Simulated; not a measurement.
# 1T-MnBr2 monolayer in a perpendicular field, part 2 of 4

Aim: how the 1T-MnBr2 monolayer screens a field along its normal, and what the field does to its bands. A positive field points along +c.

Plane-wave DFT, LDA+U, built-in PAW.

So far, gap on the k-mesh (eV): step 2 (relaxing the slab) 2.02.

## (3) Single point, field 0

A sawtooth potential applies the field, turning back in the middle of the vacuum. With the dipole correction the typed value is the field outside the slab. The induced dipole is small, so the SCF threshold is tight.

The cell differs from the one that the last finished run ended in (c 37.027 → 20.996 Å).

Contents of input.yaml:

```yaml
crystal:
  lattice:
    - [3.760020927, 0.0, 0.0]
    - [-1.8800104635, 3.2562736415, 0.0]
    - [0.0, 0.0, 20.9955082652]
  atoms:
    - { symbol: Br, position: [0.6666666667, 0.3333333333, 0.4286631162], spin: 0.1 }
    - { symbol: Mn, position: [0.0, 0.0, 0.5], spin: 4.41 }
    - { symbol: Br, position: [0.3333333333, 0.6666666667, 0.5713368838], spin: 0.1 }
magnetization:
  spin_polarized: true
kpoints:
  mp_grid: { grid: [18, 18, 1] }
  band_path:
    path: [[0, 0, 0], [0.5, 0, 0], [0.33333333, 0.33333333, 0], [0, 0, 0]]
    npoints: 16
hamiltonian:
  xc: lda
  hubbard: { sites: [{ species: Mn, l: d, u_eff: 2.0 }] }
scf:
  occupations: { method: fermi_dirac, width: 0.05 }
  convergence: { dr2_threshold: 1.0e-10 }
efield:
  axis: 3
  dipole_correction: true
  ramp_position: 0.97
  ramp_width: 0.06
  amplitude: 0
output:
  dos: { projected: true, e_range: [-6, 5] }
  bader: true
  write_potential: true
  write_density: true
  volumetric_format: npy
  elf: true
```

Launch:

```console
> dft run input.yaml --threads 4 --pin off --max-ram 6144MiB --backend cpu --events-out ev --progress --plain --runs-dir out
```

Numbers of over 12 decimals in the logs are rounded to 6 here.

Log:

```text
[...]
Crystal: 3 atoms, lattice volume = 257.062 Å³
Basis set: ecut = 420 eV, 5063 PW (Γ)
Bands: 21, of which v1, the nominal top of the filled ones, is band 15 counted from 1 (14 counted from 0)
Symmetry: 6 space group operations
k-points: 37 of 324 (time reversal used)
[...]
Starting moments: Σ|m| = 4.61 μB on 3 of 3 sites
[...]
SCF iter   1: F=—  HF=-9229.942265 eV  |F-HF|=—  |Δ(HF+E_count)|=         —  Δρ=1.52e-2 (↑1.52e-2 ↓8.95e-3)  dr2=5.16e-1  dr2_m=2.24e-1  M=5.000 μB ∫|m|=5.001 μB  β_m=1.00  ethr=1.78e-3  p=0.000 e·Å  D=4.45e-14 V/Å  ΔV_dip=-0.00 eV  dr2_dipole=9.41e-16  V_vac-E_F(+/−)=6.21/6.21 eV  ⟨swp⟩=1.0  Hψ=13293  notcnv=0
efield: sawtooth ramp at fractional position 0.9700 (set: `efield.ramp_position`, or a place that a band, a saddle search or an elastic batch's reference lends), width 0.0600; the density the first Hamiltonian is built on has a dipole p = 0.000 e·Å; the dipole correction subtracts the counter field D = 4.45e-14 V/Å, which shifts the + side's vacuum level by -0.00 eV against the − side's; the planar-averaged density in the ramp window peaks in size at 2.4e-8 e/Å³
[...]
SCF iter   2: F=—  HF=-9229.887276 eV  |F-HF|=—  |Δ(HF+E_count)|=   5.50e-2  Δρ=3.58e-3 (↑3.12e-3 ↓3.58e-3)  dr2=1.12e-1  dr2_m=2.15e-3  M=5.000 μB ∫|m|=5.001 μB  β_m=0.30  ethr=1.78e-3  p=0.000 e·Å  D=1.09e-8 V/Å  ΔV_dip=-0.00 eV  dr2_dipole=2.13e-13  V_vac-E_F(+/−)=5.44/5.44 eV  ⟨swp⟩=3.7  Hψ=2865  notcnv=0  κ⁻¹=1.0e0(r=1)
[...]
SCF iter   9: F=—  HF=-9230.094680 eV  |F-HF|=—  |Δ(HF+E_count)|=   1.91e-3  Δρ=2.74e-5 (↑2.74e-5 ↓2.59e-5)  dr2=5.05e-6  dr2_m=9.98e-7  M=5.000 μB ∫|m|=5.001 μB  β_m=1.20  ethr=1.01e-9  p=0.000 e·Å  D=6.93e-7 V/Å  ΔV_dip=-0.00 eV  dr2_dipole=9.11e-12  V_vac-E_F(+/−)=5.29/5.29 eV  ⟨swp⟩=3.4  Hψ=3776  notcnv=0  defer=9  κ⁻¹=1.0e0(r=1)
density mixer auto → broyden: gapped, with few screened modes (density of states about μ 0.05 of a free-electron gas's, 12 screened modes)
SCF iter  10: F=—  HF=-9230.095631 eV  |F-HF|=—  |Δ(HF+E_count)|=   9.50e-4  Δρ=2.94e-5 (↑2.94e-5 ↓1.58e-5)  dr2=3.64e-6  dr2_m=4.69e-7  M=5.000 μB ∫|m|=5.001 μB  β_m=1.20  ethr=1.01e-9  p=-0.000 e·Å  D=-6.69e-7 V/Å  ΔV_dip=0.00 eV  dr2_dipole=8.02e-12  V_vac-E_F(+/−)=5.30/5.30 eV  ⟨swp⟩=3.1  Hψ=3316  notcnv=0  defer=9  κ⁻¹=2.6e-1(r=2)
[...]
SCF iter  17: F=-9230.096211 eV  HF=-9230.096211 eV  |F-HF|=9.09e-12  |Δ(HF+E_count)|=   5.93e-9  Δρ=1.81e-8 (↑1.47e-8 ↓1.81e-8)  dr2=1.97e-12  dr2_m=2.11e-14  M=5.000 μB ∫|m|=5.001 μB  ethr=1.00e-12  p=0.000 e·Å  D=1.34e-8 V/Å  ΔV_dip=-0.00 eV  dr2_dipole=1.72e-15  V_vac-E_F(+/−)=5.29/5.29 eV  ⟨swp⟩=1.1  Hψ=3673  notcnv=0
SCF 1 converged in 17 iterations: F = -9230.096211 eV  dr2 = 1.97e-12
[...]
the search or the solves at the SCF's close seem to have found levels that the self-consistency loop had missed (the run counts 1). By its estimate they hold under 1e-12 electrons; where the run keeps them, the occupations were computed again with them
[...]
this state was not tested for a lower state beside it, because the mixer in use, unlike msr1, does not test its closes by its own steps (another_mixer; see scf.mixing.algorithm and scf.lower_state_search)
NSCF: frozen V_eff on 49 k-points
efield: sawtooth ramp at fractional position 0.9700 (kept from the solve that this one continues, or follows in the run), width 0.0600; the density the first Hamiltonian is built on has a dipole p = 0.000 e·Å; the dipole correction subtracts the counter field D = 1.34e-8 V/Å, which shifts the + side's vacuum level by -0.00 eV against the − side's; the planar-averaged density in the ramp window peaks in size at 4.1e-8 e/Å³
SCF converged after 17 iterations
Magnetization: 5.0000 μB (17.0000 up, 12.0000 down)
Absolute magnetization: 5.0001 μB (∫|ρ↑−ρ↓|, with the PAW one-centre terms)
[...]
Per-site moments (μB) at R_I (Å): [(0.099674, 1.087926), (4.405354, 1.087926), (0.099674, 1.087926)]
Free energy (F): -9230.096211 eV
[...]
Internal energy: -9230.096211 eV  (E = F + TS)
E sigma→0 (E₀):  -9230.096211 eV
Fermi energy:    -1.922285 eV
Dipole field:    D = -0.000000 V/Å  (p = -0.000000 e·Å, saw-weighted, corrected)
Work function:   Φ+ = 5.2913 eV   Φ− = 5.2913 eV
Levels:          The Fermi level and band energies are counted from a zero that moves with the ramp; work functions are not
[...]
--- Band table (eV; the first three rows and the last of 74) ---
  k-point 0 ↑: bands = [... 11 lower, -5.4932, -4.8541, -4.2115, -4.2115, -2.9228, -2.9228, 0.5719, 1.7462, ... 2 higher]
  k-point 1 ↑: bands = [... 11 lower, -5.5337, -4.8199, -4.2926, -4.2245, -3.0432, -2.9416, 0.7087, 1.9146, ... 2 higher]
  k-point 2 ↑: bands = [... 11 lower, -5.6462, -4.7381, -4.4759, -4.2691, -3.3397, -2.9886, 1.0657, 2.3277, ... 2 higher]
  k-point 36 ↓: bands = [... 11 lower, -5.1568, -0.2160, -0.0392, -0.0392, 0.4907, 0.4907, 3.2046, 4.5612, ... 2 higher]
Occupation matrices written to <dir>
--- Bader charges: 3 sites ---
  site symbol  charge [e]  shift [e]    m [muB]
     0     Br     -0.5908     0.0007     0.2180
     1     Mn      1.1816     0.0014     4.5641
     2     Br     -0.5908     0.0007     0.2180
  estimated error of the sums over rays = 5.2e-4 e
```

It took 19 s on 4 threads of Intel Xeon Platinum 8559C (Emerald Rapids), shared host; peak memory 0.9 GiB.

In the SCF lines HF is the Harris–Foulkes energy and dr2 the Hartree energy of the density residual, in eV; the loop may stop once dr2 is under the threshold and the program's other checks hold. Hψ counts applications of the Hamiltonian.

Numbers from this step:

| Quantity | Value |
| --- | --- |
| dipole along the normal | -5.09e-8 e·Å |
| gap along the path | 2.022 eV |
| ionisation energy, upper face | 6.292 eV |
| electron affinity, upper face | 4.269 eV |
| gap, the smaller of path and mesh | 2.022 eV |

Running mean over a fixed 2.8 Å (it still follows the layers) of the planar mean; the ramp of the sawtooth is left out. Electron's electrostatic potential energy less the Fermi level against z:

```
z (Å)  electron's electrostatic potential energy less the Fermi level (eV)
  3.0                                                                 5.29
  3.5                                                                 5.29
  4.0                                                                 5.29
  4.5                                                                 5.29
  5.0                                                                 5.29
  5.5                                                                 5.29
  6.0                                                                 5.26
  6.5                                                                 5.14
  7.0                                                                 4.55
  7.5                                                                 2.49
  8.0                                                               -0.130
  8.5                                                                -2.02
  9.0                                                                -4.06
  9.5                                                                -6.13
 10.0                                                                -6.73
 10.5                                                                -6.57
 11.0                                                                -6.73
 11.5                                                                -6.12
 12.0                                                                -4.04
 12.5                                                                -2.01
 13.0                                                               -0.108
 13.5                                                                 2.51
 14.0                                                                 4.56
 14.5                                                                 5.14
 15.0                                                                 5.26
 15.5                                                                 5.29
 16.0                                                                 5.29
 16.5                                                                 5.29
 17.0                                                                 5.29
 17.5                                                                 5.29
 18.0                                                                 5.29
```

The density of states has structure finer than the step of the table below, so its rows give means over 0.25 eV, whole bins alone (the curve runs from -6 to 3.02 eV). Peaks (eV: height): total -5.530: 9.86, -5.170: 8.50, -5.120: 9.35, -5.010: 8.68, -3.790: 8.48, 1.940: 10.8, 1.990: 15.8; up -5.530: 8.99, -5.170: 6.86, -5.120: 7.80, -5.040: 5.70, -4.900: 6.05, -3.930: 5.71, -1.400: 7.24; down -5.010: 5.97, -4.790: 3.34, -3.130: 5.41, -2.580: 4.14, 1.940: 10.8, 1.990: 15.8, 2.350: 7.66.

Density of states against energy, zero at the Fermi level of the run, which the smearing sets inside the gap; means over each step; values in states/eV a cell:

```
energy (eV)   total      up    down
      -5.75    1.80    1.57   0.223
      -5.50    4.44    3.52   0.924
      -5.25    4.84    3.24    1.60
      -5.00    6.21    4.01    2.20
      -4.75    3.44    1.79    1.66
      -4.50    2.12    1.44   0.680
      -4.25    2.80    2.18   0.628
      -4.00    4.41    3.42   0.989
      -3.75    4.44    2.30    2.15
      -3.50    4.86    2.26    2.61
      -3.25    6.43    2.28    4.15
      -3.00    4.68    2.07    2.61
      -2.75    3.98    1.99    1.99
      -2.50    1.98   0.806    1.18
      -2.25   0.629   0.227   0.402
      -2.00  0.0107  5.3e-4  0.0101
      -1.75    2.53    2.53       0
      -1.50    3.05    3.05       0
      -1.25    2.24    2.24       0
      -1.00   0.339   0.339       0
      -0.75       0       0       0
      -0.50       0       0       0
      -0.25       0       0       0
       0.00       0       0       0
       0.25       0       0       0
       0.50       0       0       0
       0.75       0       0       0
       1.00   0.449       0   0.449
       1.25    1.58       0    1.58
       1.50    2.63       0    2.63
       1.75    2.90       0    2.90
       2.00    4.83       0    4.83
       2.25    3.47       0    3.47
       2.50    4.08  0.0331    4.05
       2.75   0.536  0.0916   0.444
```

Projected DOS per atom over height of the atomic layer and energy from the Fermi level. Layers: Br Mn Br from below.

Values in states/eV, 22 rows by 3 columns, each cell a mean:
```
0.07 0.57 0.07
0.30 3.30 0.30
0.07 3.77 0.07
0.04 2.26 0.04
0.02 1.05 0.02
0.00 0.00 0.00
0.00 0.00 0.00
0.00 0.00 0.00
0.00 0.00 0.00
0.06 0.04 0.06
0.96 0.80 0.96
0.67 0.65 0.67
0.12 0.00 0.12
1.03 0.16 1.03
1.93 0.75 1.93
2.35 1.30 2.35
1.32 2.05 1.32
0.63 1.88 0.63
0.65 1.10 0.65
1.68 2.26 1.68
1.27 1.87 1.27
0.65 0.77 0.65
```
Columns: height of the atomic layer (Å) from 9 to 12.0; rows upwards: energy from the Fermi level (eV) from -5.96 to 2.95.

Projected DOS per atom, spin up over height of the atomic layer and energy from the Fermi level. Layers: Br Mn Br from below.

Ten even steps from '_' (0.00 states/eV) to '@' (2.07 states/eV), each cell a mean:
```
______
______
______
______
______
______
______
______
______
______
==--==
------
______
..__..
--::--
--==--
..@@..
..%%..
..++..
--@@--
--##--
::--::
```
Columns: height of the atomic layer (Å) from 9 to 12.0; rows upwards: energy from the Fermi level (eV) from -5.96 to 2.95.

Projected DOS per atom, spin down over height of the atomic layer and energy from the Fermi level. Layers: Br Mn Br from below.

Values in states/eV, 22 rows by 3 columns, each cell a mean:
```
0.05 0.52 0.05
0.30 3.29 0.30
0.07 3.77 0.07
0.04 2.26 0.04
0.02 1.05 0.02
0.00 0.00 0.00
0.00 0.00 0.00
0.00 0.00 0.00
0.00 0.00 0.00
0.00 0.00 0.00
0.00 0.00 0.00
0.00 0.00 0.00
0.09 0.00 0.09
0.62 0.04 0.62
1.11 0.23 1.11
1.61 0.37 1.61
0.91 0.12 0.91
0.31 0.05 0.31
0.42 0.05 0.42
0.94 0.19 0.94
0.49 0.24 0.49
0.08 0.04 0.08
```
Columns: height of the atomic layer (Å) from 9 to 12.0; rows upwards: energy from the Fermi level (eV) from -5.96 to 2.95.

Deep bands are left out, so band numbers here count from the lowest band kept and differ from the log's. Electronic bands along the path, in eV, zero at the Fermi level of the run, which the smearing sets inside the gap; # counts the bands kept:

```
  point  up #8  up #9  up #10  up #11  down #5  down #7  down #8  down #9
      Γ  -2.29  -2.29   -1.00   -1.00    -2.12     1.43     1.43     1.56
halfway  -2.89  -2.66   -1.84   -1.17    -2.66     1.23     1.81     1.92
      M  -3.63  -3.46   -1.37   -1.19    -3.22     1.02     1.94     2.01
halfway  -3.46  -3.28   -1.58   -1.42    -3.33     1.38     1.92     1.95
      K  -3.35  -3.35   -1.63   -1.63    -3.23     1.71     1.88     1.88
halfway  -3.09  -2.68   -1.60   -1.55    -2.92     1.53     1.58     2.00
      Γ  -2.29  -2.29   -1.00   -1.00    -2.12     1.43     1.43     1.56
```

Spin density in the ca plane at fractional y = 0.000, with atoms of Mn within 0.2 Å of it.

Ten even steps from '0' (0.0 e/Å³) to '9' (7.2 e/Å³), each cell a mean:
```
00000000000000000000000264100000000000000000
00000000000000000000000011000000000000000000
00000000000000000000000000000000000000000000
00000000000000000000000000000000000000000000
00000000000000000000000000000000000000000000
00000000000000000000000000000000000000000000
00000000000000000000000000000000000000000000
00000000000000000000000000000000000000000000
00000000000000000000000132000000000000000000
00000000000000000000000397100000000000000000
```
Columns run along c (16.0 Å, from fractional 0.08 to 0.85 of the cell), rows up along a (3.8 Å). Atoms in or near the plane, at fractional coordinates: Mn at (0.50, 0.00).

Valence density in the ca plane at fractional y = 0.000, with atoms of Mn within 0.2 Å of it. It is the smooth field of the valence electrons, not physical close to the nuclei.

Values in units of 1e0 e/Å³, 6 rows by 16 columns, each cell a mean:
```
0.0 0.0 0.0 0.0 0.0 0.0 0.0 0.1 4.7 4.7 0.1 0.0 0.0 0.0 0.0 0.0
0.0 0.0 0.0 0.0 0.0 0.0 0.1 0.2 0.3 0.3 0.2 0.1 0.0 0.0 0.0 0.0
0.0 0.0 0.0 0.0 0.0 0.0 0.1 0.3 0.2 0.2 0.3 0.1 0.0 0.0 0.0 0.0
0.0 0.0 0.0 0.0 0.0 0.0 0.1 0.3 0.2 0.2 0.3 0.1 0.0 0.0 0.0 0.0
0.0 0.0 0.0 0.0 0.0 0.0 0.0 0.1 0.7 0.7 0.1 0.0 0.0 0.0 0.0 0.0
0.0 0.0 0.0 0.0 0.0 0.0 0.0 0.1 7.6 7.6 0.1 0.0 0.0 0.0 0.0 0.0
```
Columns run along c (16.0 Å, from fractional 0.08 to 0.85 of the cell), rows up along a (3.8 Å). Atoms in or near the plane, at fractional coordinates: Mn at (0.50, 0.00).

Electrostatic potential energy in the ca plane at fractional y = 0.000, with atoms of Mn within 0.2 Å of it. With pseudopotentials it is smooth inside the atoms' cores, unlike the true potential.

Ten even steps from '0' (-28 eV) to '9' (3 eV), each cell a mean:
```
99999999999999999999972000068999999999999999
99999999999999999999986100378999999999999999
99999999999999999999888656788999999999999999
99999999999999999998888888888889999999999999
99999999999999999998778899887789999999999999
99999999999999999998778888887889999999999999
99999999999999999998888777888899999999999999
99999999999999999999987423688999999999999999
99999999999999999999984000168999999999999999
99999999999999999999872000058999999999999999
```
Columns run along c (16.0 Å, from fractional 0.08 to 0.85 of the cell; values clipped at the 3rd and 97th percentile), rows up along a (3.8 Å). Atoms in or near the plane, at fractional coordinates: Mn at (0.50, 0.00).

The gap is 2.02 eV, with the valence edge 6.29 eV and the conduction edge 4.27 eV under the upper vacuum level.

## (4) Atoms held, field 0.1 V/Å

input.yaml, as its differences from that of step 3:

```diff
@@ -27,6 +27,4 @@
   ramp_width: 0.06
-  amplitude: 0
+  amplitude: 0.1
 output:
-  dos: { projected: true, e_range: [-6, 5] }
-  bader: true
   write_potential: true
@@ -34,2 +32 @@
   volumetric_format: npy
-  elf: true
```

Log:

```text
[...]
Crystal: 3 atoms, lattice volume = 257.062 Å³
Basis set: ecut = 420 eV, 5063 PW (Γ)
Bands: 21, of which v1, the nominal top of the filled ones, is band 15 counted from 1 (14 counted from 0)
Symmetry: 6 space group operations
k-points: 37 of 324 (time reversal used)
[...]
Starting moments: Σ|m| = 4.61 μB on 3 of 3 sites
[...]
k-point 1 ↑: bands = [... 11 lower, -5.5344, -4.8199, -4.2932, -4.2252, -3.0433, -2.9417, 0.7057, 1.9140, ... 2 higher]
  k-point 2 ↑: bands = [... 11 lower, -5.6468, -4.7384, -4.4763, -4.2697, -3.3398, -2.9888, 1.0622, 2.3254, ... 2 higher]
  k-point 36 ↓: bands = [... 11 lower, -5.1400, -0.2164, -0.0403, -0.0389, 0.4878, 0.4928, 3.2038, 4.5483, ... 2 higher]
Occupation matrices written to <dir>
[key lines of the parts left out:]
SCF converged after 18 iterations
Magnetization: 5.0000 μB (17.0000 up, 12.0000 down)
Free energy (F): -9230.097764 eV
Fermi energy:    -1.922545 eV
Dipole field:    D = 0.021864 V/Å  (p = 0.031060 e·Å, saw-weighted, corrected)
```

Run time: 15 s. Hardware: 4 threads; peak memory 0.9 GiB.

The dipole is 0.0311 e·Å, and the gap 2.022 eV.

## (5) Single point, field -0.1 V/Å

input.yaml, as its differences from that of step 4:

```diff
@@ -27,3 +27,3 @@
   ramp_width: 0.06
-  amplitude: 0.1
+  amplitude: -0.1
 output:
```

Log:

```text
[...]
Crystal: 3 atoms, lattice volume = 257.062 Å³
Basis set: ecut = 420 eV, 5063 PW (Γ)
Bands: 21, of which v1, the nominal top of the filled ones, is band 15 counted from 1 (14 counted from 0)
Symmetry: 6 space group operations
k-points: 37 of 324 (time reversal used)
[...]
Starting moments: Σ|m| = 4.61 μB on 3 of 3 sites
[...]
k-point 1 ↑: bands = [... 11 lower, -5.5344, -4.8199, -4.2932, -4.2252, -3.0433, -2.9417, 0.7057, 1.9140, ... 2 higher]
  k-point 2 ↑: bands = [... 11 lower, -5.6468, -4.7384, -4.4763, -4.2697, -3.3398, -2.9888, 1.0622, 2.3254, ... 2 higher]
  k-point 36 ↓: bands = [... 11 lower, -5.1400, -0.2164, -0.0403, -0.0389, 0.4878, 0.4928, 3.2038, 4.5483, ... 2 higher]
Occupation matrices written to <dir>
[key lines of the parts left out:]
SCF converged after 18 iterations
Magnetization: 5.0000 μB (17.0000 up, 12.0000 down)
Free energy (F): -9230.097764 eV
Fermi energy:    -1.922545 eV
Dipole field:    D = -0.021864 V/Å  (p = -0.031060 e·Å, saw-weighted, corrected)
```

Elapsed: 14 s, on 4 threads; peak memory 0.9 GiB; 52 s of CPU time.

The dipole is -0.0311 e·Å, and the gap 2.022 eV.

## (6) Atoms held, field 0.2 V/Å

input.yaml, as its differences from that of step 5:

```diff
@@ -27,3 +27,3 @@
   ramp_width: 0.06
-  amplitude: -0.1
+  amplitude: 0.2
 output:
```

Log:

```text
[...]
Crystal: 3 atoms, lattice volume = 257.062 Å³
Basis set: ecut = 420 eV, 5063 PW (Γ)
Bands: 21, of which v1, the nominal top of the filled ones, is band 15 counted from 1 (14 counted from 0)
Symmetry: 6 space group operations
k-points: 37 of 324 (time reversal used)
[...]
Starting moments: Σ|m| = 4.61 μB on 3 of 3 sites
[...]
k-point 1 ↑: bands = [... 11 lower, -5.5364, -4.8201, -4.2950, -4.2270, -3.0437, -2.9421, 0.6963, 1.9115, ... 2 higher]
  k-point 2 ↑: bands = [... 11 lower, -5.6486, -4.7393, -4.4777, -4.2716, -3.3402, -2.9891, 1.0512, 2.3140, ... 2 higher]
  k-point 36 ↓: bands = [... 11 lower, -5.1236, -0.2176, -0.0422, -0.0394, 0.4841, 0.4940, 3.2011, 4.5312, ... 2 higher]
Occupation matrices written to <dir>
[key lines of the parts left out:]
SCF converged after 18 iterations
Magnetization: 5.0000 μB (17.0000 up, 12.0000 down)
Free energy (F): -9230.102424 eV
Fermi energy:    -1.923324 eV
Dipole field:    D = 0.043734 V/Å  (p = 0.062129 e·Å, saw-weighted, corrected)
```

It took 14 s on 4 threads; peak memory 0.9 GiB; 51 s of CPU time.

The dipole is 0.0621 e·Å, and the gap 2.021 eV.

(Continued in part 3 of 4.)

[Logs are printed without paths, hosts, clocks, repeated set-up lines and the standing remarks that a program may print on its own settings, such as how far it seeks lower states.]

[Hosts, paths, dates, database ids (printed as entryN), source tags and the programs' standing remarks are cut or masked in the printed files.]

[Maps of the electrostatic potential energy from the program leave out the sawtooth potential of an applied field or a dipole correction, so their vacuum need not be flat; planar profiles and work functions include it.]
